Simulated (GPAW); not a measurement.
O on a C site in SiC (monolayer), O K edge of atom 8, with 3 Si at 1.85 Å (trigonal planar; the defect atom itself). Method: GPAW, PBE, excited-electron core hole (neutral cell), 14-atom cell with 8.2 Å between holes, 3×3×1 k points, dipole transitions, Gaussian full width 0.9 eV up to 4 eV, rising linearly to 3.5 eV at 25 eV.

```
Si O C
1.0
    -1.55000    8.05404    0.00000
    -7.75000    2.68468    0.00000
     0.00000    0.00000   10.40000
Si O C
7 1 6
Direct
  0.99419 0.00762 0.50000
  0.28597 0.14290 0.50000
  0.14105 0.56562 0.50000
  0.57147 0.28541 0.50000
  0.43619 0.71248 0.50000
  0.85714 0.42857 0.50000
  0.71398 0.85740 0.50000
  0.19048 0.76191 0.50000
  0.47710 0.90516 0.50000
  0.33373 0.33202 0.50000
  0.76060 0.04853 0.50000
  0.62057 0.47433 0.50000
  0.04796 0.19199 0.50000
  0.90291 0.61938 0.50000
```

Energy from the lowest empty level; a common scale on which the isotropic spectrum has a mean of 1 over the first 20 eV.

```csv
E (eV),curve 1,curve 2
-2.0,0.00,0.00
-1.0,0.02,0.00
0.0,0.75,1.22
1.0,0.99,6.15
2.0,0.88,1.42
3.0,0.39,1.10
4.0,0.06,1.21
5.0,1.18,0.85
6.0,0.68,0.72
7.0,0.37,0.94
8.0,0.67,1.00
9.0,0.96,0.81
10.0,0.84,0.77
11.0,0.90,0.65
12.0,0.73,0.39
13.0,0.56,0.37
14.0,0.41,0.56
15.0,0.44,0.73
16.0,0.54,0.94
17.0,0.65,1.18
18.0,0.69,1.11
19.0,0.64,0.81
20.0,0.59,0.65
```

Question: The curves are for the electric vector along different Cartesian axes of the cell as given, for this one atom. Which is which?

Curve 1: along z, main maxima 0.2 eV (0.79), 1.3 eV (1.17), 5.2 eV (1.32) and 8.8 eV (0.97). Curve 2: along x (the other in-plane axis gives the same curve within 3 %), main maxima 0.8 eV (7.38), 2.5 eV (1.64) and 3.9 eV (1.25). A K edge sees empty p states; at this planar three-fold site they split into π* (normal to the plane) and σ* (in the plane). Each direction probes the empty orbitals that point along it. The cell shows no gap over 0.35 eV; the host's own band filling, the defect's levels or the functional may be the cause. Some eV above the zero the states pass the vacuum level, and features normal to the sheet may then be states of the box.

Measured cost of the runs behind these results (GPAW, PBE, Si7C6O, 14 atoms, cutoff 450 eV), all on 4 MPI ranks of Arm Neoverse V1, shared host:

| run | k-mesh | spectrum's k-mesh | empty bands | core hole | wall time |
| --- | --- | --- | --- | --- | --- |
| SCF | 3×3×1 | – | – | – | 37 s |
| core-level spectrum | 2×2×1 | 3×3×1 | 170 | XCH | 2.3 min |

[Banner, clock and machine lines of the logs are left out without a mark of their own.]

[Logs are printed without paths, hosts, clocks, repeated set-up lines and the standing remarks that a program may print on its own settings, such as how far it seeks lower states.]

[Hosts, paths, dates, database ids (printed as entryN), source tags and the programs' standing remarks are cut or masked in the printed files.]

[Lists of maxima count a maximum above −3 eV only where it reaches 4 % of the highest in the window and stands out from its surroundings by 2 % of it (1.5 % where it reaches 55 %); shoulders and weaker maxima are passed over, and of the rest the first, up to two pre-edge ones and the few strongest are named.]
